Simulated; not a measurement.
Entries from a set of simulations; values are calculated unless marked as measured.

```json
{"subject": "The silicene monolayer between two gates", "lattice_ang": [[3.8478, 0.0, 0.0], [-1.9239, 3.3323, 0.0], [0.0, 0.0, 30.9719]], "atoms": [["Si", 0.6667, 0.3333, 0.4924], ["Si", 0.3333, 0.6667, 0.5076]], "method": "plane-wave DFT, PBE-D3(BJ), built-in PAW (and 1 further level or step)", "program": "unnamed code", "settings_of_one_run": "cutoff 420 eV, 72×72×1 k-mesh, Fermi-Dirac occupations, smearing width 0.02585 eV, 1 layers, stack silicene monolayer, gates two, alike, added electrons 0, PAW set soft 2, distance from the layer to a gate 5 Å", "cost": "15 runs, 6.9 min in all on 4 threads of Intel Xeon Platinum 8488C (Sapphire Rapids), shared host (the runs of this entry)", "results": {"gap_with_uncharged_gates": "none", "gate_voltage_at_10x1e13_holes_per_cm2": "-3.82 V", "fermi_level_shift_at_10x1e13_holes_per_cm2": "-0.60 eV", "gate_voltage_at_10x1e13_electrons_per_cm2": "+3.66 V", "fermi_level_shift_at_10x1e13_electrons_per_cm2": "+0.52 eV", "total_capacitance_near_8x1e13_holes_per_cm2": "4.50 µF/cm²", "mean_quantum_capacitance_near_8x1e13_holes_per_cm2": "49 µF/cm²"}}
```

[Logs are printed without paths, hosts, clocks, repeated set-up lines and the standing remarks that a program may print on its own settings, such as how far it seeks lower states.]

[Hosts, paths, dates, database ids (printed as entryN), source tags and the programs' standing remarks are cut or masked in the printed files.]

[Maps of the electrostatic potential energy from the program leave out the sawtooth potential of an applied field or a dipole correction, so their vacuum need not be flat; planar profiles and work functions include it.]
